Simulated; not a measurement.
# What other settings do to the phonons of TiSeS monolayer, Janus

Which inputs matter for the phonons of TiSeS monolayer, Janus, and which break the run?

Method: DFT LDA, scalar-relativistic, plane waves, PAW; PAW set soft_1.

Report form: the programs' logs are mostly left out.

**1. Starting point**

The cell holds 3 atoms: 1 Ti, 1 S and 1 Se. Its edges and angles: a = 3.372 Å, b = 3.372 Å, c = 30.000 Å, α = 90.0°, β = 90.0°, γ = 120.0°. It derives from TiSeS. Vacuum lies along c.

As a file:

```cif
data_structure
_symmetry_space_group_name_H-M 'P 1'
_symmetry_Int_Tables_number 1
_cell_length_a 3.3720
_cell_length_b 3.3720
_cell_length_c 30.0000
_cell_angle_alpha 90.000
_cell_angle_beta 90.000
_cell_angle_gamma 120.000
_cell_volume 295.40
loop_
_atom_site_label
_atom_site_type_symbol
_atom_site_fract_x
_atom_site_fract_y
_atom_site_fract_z
_atom_site_occupancy
Ti1 Ti 0.00000 0.00000 0.33530 1
S2 S 0.33333 0.66667 0.37996 1
Se3 Se 0.66667 0.33333 0.28141 1
```

**2. Zone-centre response**

The cell comes from relaxations at this level that are not shown. The zone centre comes first: it holds the modes that light can see, as far as symmetry allows. No field response is asked, since the mesh shows no gap.

Input file input.yaml:

```yaml
crystal:
  lattice:
    - [3.3719613617, 0.0, 0.0]
    - [-1.6859806809, 2.9202041998, 0.0]
    - [0.0, 0.0, 30.0]
  atoms:
    - { symbol: Ti, position: [0.0, 0.0, 0.3353018102] }
    - { symbol: S, position: [0.3333333333, 0.6666666667, 0.3799582103] }
    - { symbol: Se, position: [0.6666666667, 0.3333333333, 0.2814066462] }
  periodic: [true, true, false]
kpoints:
  mp_grid: { grid: [18, 18, 1] }
hamiltonian:
  xc: lda
  pseudopotentials: { kind: paw, paw: { folder: soft_1 }, xc_functional: pbe }
scf:
  occupations: { method: methfessel_paxton, width: 0.2 }
output:
  eigenvalues: true
phonons:
  method: dfpt
```

On the command line:

```bash
dft run input.yaml --threads 4 --pin off --max-ram 16384MiB --backend cpu --events-out ev --progress --plain --runs-dir out
```

Run time: 2.1 min. Hardware: 4 threads of Arm Neoverse V1, shared host; peak memory 2.1 GiB; 8.2 min of CPU time.

This step gave:

```yaml
gap_on_the_k_mesh: 0 eV
sum_rule_residual_before_enforcement: 2.56e-5 eV/Å²
point_group: 3m
area_per_atom: 3.282 Å²
highest_optical_mode_at_the_zone_centre_no_lo_to_term: 377.5 cm⁻¹
lowest_optical_zone_centre_mode: 138.0 cm⁻¹
```

Patterns of degenerate modes are one choice out of their space. The modes at Γ (shares of kinetic energy by element, %):

```csv
mode,frequency (cm⁻¹),symmetry,Ti %,S %,Se %
1,0.0,acoustic,30,20,50
2,0.0,acoustic,30,20,50
3,0.0,acoustic,30,20,50
4,138.0,E,46,7,48
5,138.0,E,46,7,48
6,243.1,E,24,73,3
7,243.1,E,24,73,3
8,250.0,A1,15,37,48
9,377.5,A1,55,43,3
```

Displacements in mode 4 (138.0 cm⁻¹), the largest set to 1:
```
Ti1 -0.11 -1.00  0.00
S2  -0.05 -0.47  0.00
Se3  0.09  0.79  0.00
```

Displacements in mode 9 (377.5 cm⁻¹), the largest set to 1:
```
Ti1  0.00  0.00  0.93
S2   0.00  0.00 -1.00
Se3  0.00  0.00 -0.16
```

Before it was imposed, the acoustic sum rule was missed by 2.6e-5 eV/Å². Small misses are needed for a sound result but don't prove that mesh and cutoff are converged. The lowest optical mode is real, 138 cm⁻¹.

**3. Response at finite wavevector**

Stability and thermal properties need the whole zone. Linear response on a 6×6×1 q mesh gives force constants as far as a supercell of that size would.

Changes to input.yaml since step 2:

```diff
@@ -21 +21,10 @@
   method: dfpt
+  qmesh: [6, 6, 1]
+  temperatures: { t_max: 1000, t_step: 50 }
+  qpath:
+    path:
+      - [0.0, 0.0, 0.0]
+      - [0.5, 0.0, 0.0]
+      - [0.33333333, 0.33333333, 0.0]
+      - [0.0, 0.0, 0.0]
+    npoints: 10
```

Elapsed: 30 min, on 4 threads; peak memory 4.2 GiB.

Numbers from this step:

```yaml
sum_rule_residual_before_enforcement: 3.06e-5 eV/Å²
lowest_frequency_on_the_path: -37.31 cm⁻¹
highest_frequency_on_the_path_or_at_a_solved_wavevector: 377.5 cm⁻¹
lowest_mode_on_the_q_mesh_acoustic_modes_at_gamma_apart: -37.31 cm⁻¹
```

Frequencies (cm⁻¹) solved at each irreducible wavevector; negative means imaginary. Frequencies by wavevector, by row:

```
q in reciprocal lattice units  star  mode 1  mode 2  mode 3  mode 4  mode 5  mode 6  mode 7  mode 8  mode 9
                        0 0 0     1       0       0       0     138     138   243.1   243.1     250   377.5
                   0 0.1667 0     6    25.3    60.7    95.4   141.7   175.1   243.4   249.1   289.6   366.8
                   0 0.3333 0     6      77   100.6   123.3   155.7   214.7   237.5   239.9   311.4   359.3
                     0 -0.5 0     3   -37.3   104.6   133.3   167.3   212.6   231.6   233.9   316.5   362.7
              0.1667 0.1667 0     6    61.4    98.3     144   167.8   210.9   235.4   268.4   321.3   355.6
              0.1667 0.3333 0    12    94.9   133.7   164.1   188.8   214.8   232.2   285.1   314.2   355.3
              0.3333 0.3333 0     2      99   149.9   164.8   211.8     214   227.2   311.5   313.4   343.3
```

Symmetry leaves 7 wavevectors to solve. The lowest mode among them, the acoustic zeros apart, lies at q = (0, -0.5, 0) and is imaginary, 37.3i cm⁻¹, so the energy falls along it.

**4. Test: a supercell key**

The change under test: a supercell key. Against the base run the input also has no q mesh and a cap on SCF iterations.

This step: DFT LDA, scalar-relativistic, plane waves, PAW.

input.yaml, the sections that differ from step 3:

```yaml
scf:
  occupations: { method: methfessel_paxton, width: 0.2 }
  max_iter: 100
phonons:
  method: dfpt
  supercell: [2, 2, 2]
# crystal, kpoints, hamiltonian, output: as in step 3
```

Wall time 0.02 s (4 threads); peak memory 0.033 GiB.

The input was rejected at the start.

The program's message: “Error: invalid value for `phonons.supercell`: set with method: dfpt — a finite-displacement knob: the key is read under method: fd alone, which displaces atoms in that supercell; dfpt displaces nothin …”

The fault put into the input: a supercell asked of linear response.

**5. Test: a typed displacement of 0.08 Å**

The change under test: a typed displacement of 0.08 Å. A short step drowns in force noise and a long one picks up anharmonic terms. Against the base run the input also has finite displacements, to which this key belongs, in place of linear response, in a 2×2×1 supercell.

This step: DFT LDA, scalar-relativistic, plane waves, PAW; PAW set soft_1.

input.yaml, the sections that differ from step 4:

```yaml
scf:
  occupations: { method: methfessel_paxton, width: 0.2 }
phonons:
  method: fd
  supercell: [2, 2, 1]
  temperatures: { t_max: 1000, t_step: 50 }
  qpath:
    path:
      - [0.0, 0.0, 0.0]
      - [0.5, 0.0, 0.0]
      - [0.33333333, 0.33333333, 0.0]
      - [0.0, 0.0, 0.0]
    npoints: 10
  amplitude: 0.08
# crystal, kpoints, hamiltonian, output: as in step 4
```

Run time: 7.3 min. Hardware: 4 threads; peak memory 3.4 GiB.

The run was cut off at the time limit after its SCF cycle had converged; no result of it is taken.

The program's message: “Warning:”

**6. Test: Fermi-Dirac smearing 0.025 eV**

The change under test: Fermi-Dirac smearing 0.025 eV. Smearing changes how the states near the Fermi level or the gap screen a displacement. Against the base run the input also has a 2×2×1 q mesh.

Changes to input.yaml since step 5:

```diff
@@ -16,3 +16,3 @@
 scf:
-  occupations: { method: methfessel_paxton, width: 0.2 }
+  occupations: { method: fermi_dirac, width: 0.025 }
 output:
@@ -20,4 +20,4 @@
 phonons:
-  method: fd
-  supercell: [2, 2, 1]
+  method: dfpt
+  qmesh: [2, 2, 1]
   temperatures: { t_max: 1000, t_step: 50 }
@@ -30,2 +30 @@
     npoints: 10
-  amplitude: 0.08
```

Run time: 4.1 min. Hardware: 4 threads; peak memory 1.6 GiB.

Numbers from this step:

```
sum-rule residual before enforcement                    : 3.20e-5 eV/Å²
lowest frequency on the path                            : -51.39 cm⁻¹
highest frequency on the path or at a solved wavevector : 377.6 cm⁻¹
highest optical mode at the zone centre (no LO-TO term) : 377.6 cm⁻¹
lowest optical zone-centre mode                         : 136.5 cm⁻¹
lowest mode on the q mesh (acoustic modes at Γ apart)   : -51.39 cm⁻¹
```

Frequencies (cm⁻¹) solved at each irreducible wavevector; negative means imaginary. Frequencies by wavevector, by row:

```
q in reciprocal lattice units  star  mode 1  mode 2  mode 3  mode 4  mode 5  mode 6  mode 7  mode 8  mode 9
                        0 0 0     1       0       0       0   136.5   136.5   242.9   242.9   248.6   377.6
                     0 -0.5 0     3   -51.4   104.3   133.6   167.4   212.7   231.2   233.2   315.9     362
```

Patterns of degenerate modes are one choice out of their space. The modes at Γ (shares of kinetic energy by element, %):

```
mode  frequency (cm⁻¹)  symmetry  Ti %  S %  Se %
   1               0.0  acoustic    30   20    50
   2               0.0  acoustic    30   20    50
   3               0.0  acoustic    30   20    50
   4             136.5         E    46    6    47
   5             136.5         E    46    6    47
   6             242.9         E    24   74     3
   7             242.9         E    24   74     3
   8             248.6        A1    15   37    48
   9             377.6        A1    55   42     3
```

With Fermi-Dirac smearing 0.025 eV the modes at Γ move by up to 1.5 cm⁻¹.

**7. What came out**

```yaml
highest_optical_mode_at_the_zone_centre_no_lo_to_term_base: 377 cm⁻¹
lowest_optical_zone_centre_mode_base: 138 cm⁻¹
highest_optical_mode_at_the_zone_centre_no_lo_to_term_fermi_dirac_smearing_0p025_ev: 378 cm⁻¹
lowest_optical_zone_centre_mode_fermi_dirac_smearing_0p025_ev: 136 cm⁻¹
```

**Reading.** With a supercell key the run was refused at the start: a supercell asked of linear response. With a typed displacement of 0.08 Å the run was stopped at its time limit after 436 s, which says nothing on the setting. With Fermi-Dirac smearing 0.025 eV the modes at Γ move by up to 1.5 cm⁻¹. The base run itself has imaginary modes: it ran to its end, but the structure is not a minimum. With no gap, or one that is small against the smearing, the frequencies hang on the k mesh and the smearing, most of all near Kohn anomalies. In a sheet or slab the interpolated bending branch near Γ is rough, since the rotational sum rule isn't imposed. A semilocal functional can close a gap that the real compound would have, so the metallic treatment may be an artefact of the level. The PAW files were made for PBE and serve the other functionals too. A phonon run warned that its eigensolver left some bands unconverged in a pass. The starting cell was built on a prototype and not taken from a measurement. These are harmonic frequencies at zero temperature: anharmonic shifts, linewidths and thermal expansion are left out.

[Logs are printed without paths, hosts, clocks, repeated set-up lines and the standing remarks that a program may print on its own settings, such as how far it seeks lower states.]

[Hosts, paths, dates, database ids (printed as entryN), source tags and the programs' standing remarks are cut or masked in the printed files.]
